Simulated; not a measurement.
# 1T-SnBr2 monolayer in a perpendicular field, part 4 of 4

Wanted: the out-of-plane response of the 1T-SnBr2 monolayer. A positive field points along +c.

Plane-wave DFT, PBE-D3(BJ), built-in PAW (the session's first sound run).

So far. Step 13 (With spin-orbit coupling, k-mesh 12×12×1): The gap is 2.21 eV, with the valence edge 6.46 eV and the conduction edge 4.25 eV under the upper vacuum level. Step 14 (With spin-orbit coupling, k-mesh 12×12×1, field 0.3 V/Å): The dipole is 0.130 e·Å, and the gap 2.202 eV.

### Step 15. A changed input

This step: plane-wave DFT, PBE-D3(BJ), built-in PAW.

A run with a changed input: it repeats the earlier run at 0.1 V/Å with efield.dipole_correction from true to false.

input.yaml

```yaml
crystal:
  lattice:
    - [4.3002096491, 0.0, 0.0]
    - [-2.1501048246, 3.7240907977, 0.0]
    - [0.0, 0.0, 21.3973415205]
  atoms:
    - { symbol: Br, position: [0.6666666667, 0.3333333333, 0.4206129996] }
    - { symbol: Sn, position: [0.0, 0.0, 0.5] }
    - { symbol: Br, position: [0.3333333333, 0.6666666667, 0.5793870004] }
kpoints:
  mp_grid: { grid: [18, 18, 1] }
  band_path:
    path: [[0, 0, 0], [0.5, 0, 0], [0.33333333, 0.33333333, 0], [0, 0, 0]]
    npoints: 16
hamiltonian:
  xc: pbe
  dispersion: d3bj
scf:
  occupations: { method: fermi_dirac, width: 0.02585 }
  convergence: { dr2_threshold: 1.0e-10 }
efield:
  axis: 3
  dipole_correction: false
  ramp_position: 0.97
  ramp_width: 0.06
  amplitude: 0.1
output:
  write_potential: true
  write_density: true
  volumetric_format: npy
```

The run is started by

```console
> dft run input.yaml --threads 4 --pin off --max-ram 6144MiB --backend cpu --events-out ev --progress --plain --runs-dir out
```

Numbers of over 12 decimals in the logs are rounded to 6 here.

Output:

```text
[...]
Crystal: 3 atoms, lattice volume = 342.665 Å³
Basis set: ecut = 420 eV, 6665 PW (Γ)
Bands: 18, of which v1, the nominal top of the filled ones, is band 14 counted from 1 (13 counted from 0)
Symmetry: 6 space group operations
k-points: 37 of 324 (time reversal used)
[...]
SCF iter   1: F=—  HF=-11593.433273 eV  |F-HF|=—  |Δ(HF+E_count)|=         —  Δρ=1.39e-3  dr2=6.39e-2  ethr=1.77e-3  p=0.000 e·Å  V_vac-E_F(+/−)=6.34/4.42 eV  ⟨swp⟩=8.2  Hψ=4340  notcnv=0
[...]
SCF iter  10: F=-11593.424164 eV  HF=-11593.424164 eV  |F-HF|=7.28e-12  |Δ(HF+E_count)|=  3.82e-11  Δρ=3.97e-8  dr2=1.05e-11  ethr=1.00e-12  p=0.056 e·Å  V_vac-E_F(+/−)=6.19/4.33 eV  ⟨swp⟩=2.0  Hψ=1167  notcnv=0
SCF 1 converged in 10 iterations: F = -11593.424164 eV  dr2 = 1.05e-11
[...]
SCF converged after 10 iterations
Free energy (F): -11593.424164 eV
[...]
Internal energy: -11593.424164 eV  (E = F + TS)
E sigma→0 (E₀):  -11593.424164 eV
Fermi energy:    -2.340664 eV
Dipole field:    D = 0.029513 V/Å  (p = 0.055888 e·Å, saw-weighted)
Work function:   not extracted (applied field tilts the vacuum); planar V_es + V_field profile in the machine report
[...]
--- Band table (eV; the first three rows and the last of 37) ---
  k-point 0: bands = [... 10 lower, -5.0818, -4.9428, -4.9428, -3.9627, -1.2533, 0.2372, 0.2372, 2.1361]
  k-point 1: bands = [... 10 lower, -5.1343, -4.9913, -4.9200, -3.8847, -1.1548, 0.1797, 0.2642, 2.1786]
  k-point 2: bands = [... 10 lower, -5.1807, -5.1155, -4.8947, -3.7313, -0.9094, 0.0710, 0.3382, 2.2882]
  k-point 36: bands = [... 10 lower, -6.2824, -5.1384, -5.1175, -3.5244, 0.4189, 0.4209, 1.1087, 4.2157]
```

The job ended after 6.6 s (4 threads of Intel Xeon Platinum 8488C (Sapphire Rapids), shared host; peak memory 0.74 GiB).

```
                               quantity  this run  earlier run  difference
          dipole along the normal (e·Å)   0.05589      0.04315       0.013
                gap along the path (eV)     2.271        2.271     -7.5e-5
smallest direct gap along the path (eV)     2.709        2.710     -2.7e-4
                 gap on the k-mesh (eV)     2.271        2.271     -7.5e-5
```

With the dipole correction off, the periodic images add a field of their own to the typed one.

What moves beyond 0.01 in its unit (for the dipole 0.5 % and 5e-5 e·Å): dipole along the normal (+0.0127 e·Å).

These numbers are not those of the isolated slab.

### Step 16. The same run with other settings: hamiltonian.xc = "rpbe" and scf.lower_state_search = "full"

This step: plane-wave DFT, PBE-D3(BJ), built-in PAW, but for the change named below.

Another changed input: it repeats the earlier run at 0.1 V/Å with hamiltonian.xc from pbe to rpbe and scf.lower_state_search to full.

Edit input.yaml of step 15 so:

```diff
@@ -15,3 +15,3 @@
 hamiltonian:
-  xc: pbe
+  xc: rpbe
   dispersion: d3bj
@@ -20,5 +20,6 @@
   convergence: { dr2_threshold: 1.0e-10 }
+  lower_state_search: full
 efield:
   axis: 3
-  dipole_correction: false
+  dipole_correction: true
   ramp_position: 0.97
```

Output:

```text
the run goes by scf.lower_state_search full: where its kind and settings allow, a search for a lower-energy state can add stability tests and further SCF calculations, which can take many times as long as the SCF (see the manual's entry of the key); standard usually adds fewer, off none
[...]
Crystal: 3 atoms, lattice volume = 342.665 Å³
Basis set: ecut = 420 eV, 6665 PW (Γ)
Bands: 18, of which v1, the nominal top of the filled ones, is band 14 counted from 1 (13 counted from 0)
Symmetry: 6 space group operations
k-points: 37 of 324 (time reversal used)
[...]
SCF iter   1: F=—  HF=-11616.923267 eV  |F-HF|=—  |Δ(HF+E_count)|=         —  Δρ=1.18e-2  dr2=1.31e0  ethr=3.10e-3  p=0.045 e·Å  D=2.38e-2 V/Å  ΔV_dip=-0.51 eV  dr2_dipole=5.84e-5  V_vac-E_F(+/−)=5.71/4.29 eV  ⟨swp⟩=7.8  Hψ=4214  notcnv=0
[...]
SCF iter  11: F=-11616.598312 eV  HF=-11616.598312 eV  |F-HF|=1.09e-11  |Δ(HF+E_count)|=  4.95e-10  Δρ=7.87e-8  dr2=3.35e-11  ethr=1.00e-12  p=0.043 e·Å  D=2.27e-2 V/Å  ΔV_dip=-0.49 eV  dr2_dipole=8.64e-13  V_vac-E_F(+/−)=5.85/4.41 eV  ⟨swp⟩=4.1  Hψ=1987  notcnv=0
SCF 1 converged in 11 iterations: F = -11616.598312 eV  dr2 = 3.35e-11
[...]
Symmetry: 1 space group operations
k-points: 164 of 324 (time reversal used)
[...]
SCF iter   5: F=-11616.598312 eV  HF=-11616.598312 eV  |F-HF|=5.82e-11  |Δ(HF+E_count)|=  8.55e-11  Δρ=1.51e-7  dr2=6.88e-11  ethr=1.00e-12  p=0.043 e·Å  D=2.27e-2 V/Å  ΔV_dip=-0.49 eV  dr2_dipole=4.65e-12  V_vac-E_F(+/−)=5.85/4.41 eV  ⟨swp⟩=1.9  Hψ=8921  notcnv=0
SCF 2 converged in 5 iterations: F = -11616.598312 eV  dr2 = 6.88e-11
[...]
an SCF from the run's close, with 5 of the crystal's symmetry operations given up (164 k-points in place of 37), reached no lower state that the run goes on to. This is no proof of a minimum
[...]
SCF converged after 11 iterations
Free energy (F): -11616.598312 eV
[...]
Internal energy: -11616.598312 eV  (E = F + TS)
E sigma→0 (E₀):  -11616.598312 eV
Fermi energy:    -2.188295 eV
Dipole field:    D = 0.022748 V/Å  (p = 0.043078 e·Å, saw-weighted, corrected)
Work function:   not extracted (applied field tilts the vacuum); planar V_es + V_field profile in the machine report
[...]
--- Band table (eV; the first three rows and the last of 37) ---
  k-point 0: bands = [... 10 lower, -5.0074, -4.8729, -4.8729, -3.8539, -1.0449, 0.3757, 0.3757, 2.1618]
  k-point 1: bands = [... 10 lower, -5.0594, -4.9179, -4.8498, -3.7796, -0.9504, 0.3211, 0.4020, 2.2051]
  k-point 2: bands = [... 10 lower, -5.1018, -5.0378, -4.8243, -3.6317, -0.7140, 0.2188, 0.4745, 2.3153]
  k-point 36: bands = [... 10 lower, -6.1814, -5.0563, -5.0401, -3.4275, 0.5643, 0.5658, 1.2453, 4.3457]
```

The job ended after 83 s (4 threads; peak memory 1.5 GiB).

Numbers from this step:

```
gap on the k-mesh                  : 2.383 eV
dipole along the normal            : 0.04308 e·Å
gap along the path                 : 2.383 eV
smallest direct gap along the path : 2.809 eV
gap, the smaller of path and mesh  : 2.383 eV
```

The electronic bands at the labelled points (eV, zero at the Fermi level of the run, which the smearing sets inside the gap):

```
  point  band 11  band 12  band 13  band 14  band 15  band 16  band 17  band 18
      Γ    -2.82    -2.68    -2.68    -1.67     1.14     2.56     2.56     4.35
halfway    -3.30    -2.83    -2.65    -1.31     1.85     2.75     2.92     4.95
      M    -3.60    -2.80    -2.73    -1.65     1.95     3.12     3.30     5.06
halfway    -3.72    -2.88    -2.79    -1.39     2.37     2.92     3.34     5.58
      K    -3.99    -2.87    -2.85    -1.24     2.75     2.75     3.43     6.53
halfway    -3.19    -2.91    -2.72    -1.24     2.34     2.39     3.05     5.20
      Γ    -2.82    -2.68    -2.68    -1.67     1.14     2.56     2.56     4.35
```

```
                               quantity  this run  earlier run  difference
          dipole along the normal (e·Å)   0.04308      0.04315     -7.5e-5
                gap along the path (eV)     2.383        2.271        0.11
smallest direct gap along the path (eV)     2.809        2.710       0.099
                 gap on the k-mesh (eV)     2.383        2.271        0.11
```

What moves beyond 0.01 in its unit (for the dipole 0.5 % and 5e-5 e·Å): gap on the k-mesh (+0.111 eV), gap along the path (+0.111 eV) and smallest direct gap along the path (+0.0992 eV).

### Step 17. Outcome

| Quantity | Value |
| --- | --- |
| gap without field | 2.27 eV |
| ionisation energy, upper face | 6.48 eV |
| electron affinity, upper face | 4.21 eV |
| equivalent conductor thickness, atoms held | 4.88 Å |
| equivalent conductor thickness, atoms relaxed | 5.19 Å |

The induced dipole equals that of a perfect conductor 4.88 Å thick, while the outer atoms lie 3.40 Å apart; an out-of-plane ε follows only once a thickness t is chosen, by 1 − 1/ε = 4.88 Å / t. The gap stays within 0.01 eV of 2.27 eV over the fields run, up to 0.35 V/Å in size. Letting the atoms follow the field adds 0.32 Å to the equivalent conductor thickness: the ionic part of the response. Semilocal functionals give gaps that are too small, and excitons are not included. The field series itself is without spin-orbit coupling.

[Logs are printed without paths, hosts, clocks, repeated set-up lines and the standing remarks that a program may print on its own settings, such as how far it seeks lower states.]

[Hosts, paths, dates, database ids (printed as entryN), source tags and the programs' standing remarks are cut or masked in the printed files.]

[Maps of the electrostatic potential energy from the program leave out the sawtooth potential of an applied field or a dipole correction, so their vacuum need not be flat; planar profiles and work functions include it.]
